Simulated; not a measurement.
# Calculated records

## Zr2COS MXene monolayer in a perpendicular field

The cell holds 5 atoms: 1 S, 2 Zr, 1 C and 1 O. Its edges and angles: a = 3.362 Å, b = 3.362 Å, c = 23.224 Å, α = 90.0°, β = 90.0°, γ = 120.0°. Vacuum lies along c.

```xyz
5
Lattice="3.3616 0.0000 0.0000 -1.6808 2.9113 0.0000 0.0000 0.0000 23.2240" Properties=species:S:1:pos:R:3
S     0.0000    1.9408    9.0000
Zr    1.6808    0.9704   10.6037
C     0.0000    0.0000   11.9343
Zr    0.0000    1.9408   13.3339
O     1.6808    0.9704   14.2240
```

| Quantity | Value |
| --- | --- |
| method | plane-wave DFT, PBE-D3(BJ), built-in PAW (set soft_1); PAW set soft_1 (and 4 further levels or steps) |
| program | unnamed code |
| settings of one run | cutoff 420 eV, 18×18×1 k-mesh, smearing width 0.05 eV, 1 layers, stack Zr2COS MXene monolayer, PAW set soft 1 |
| cost | 10 runs, 4 min in all on 4 threads of Arm Neoverse V1, shared host (the runs of this entry) |
| notes | The program’s warnings: xc potential rough in thin density. There is no gap over 0.03 eV, with or without the field. The main runs have no spin polarisation; a magnetic state could lie lower and would change these results. The field series itself is without spin-orbit coupling. The MXene’s terminations sit over the metal atoms of its far layer; the site over carbon or nitrogen, which some compounds prefer, was not run. |
| gap without field | none |
| work function, upper face | 4.68 eV |
| step between the vacuum levels | -1.44 eV |
| equivalent conductor thickness, atoms held | 6.65 Å |
| largest split over 2k that stays linear in k at 0.2 V/Å | 0.317 eV Å |

The induced dipole equals that of a perfect conductor 6.65 Å thick, while the outer atoms lie 5.22 Å apart. The two faces differ: the vacuum level above lies 1.44 eV lower than the one below.

[Logs are printed without paths, hosts, clocks, repeated set-up lines and the standing remarks that a program may print on its own settings, such as how far it seeks lower states.]

[Hosts, paths, dates, database ids (printed as entryN), source tags and the programs' standing remarks are cut or masked in the printed files.]

[Maps of the electrostatic potential energy from the program leave out the sawtooth potential of an applied field or a dipole correction, so their vacuum need not be flat; planar profiles and work functions include it.]
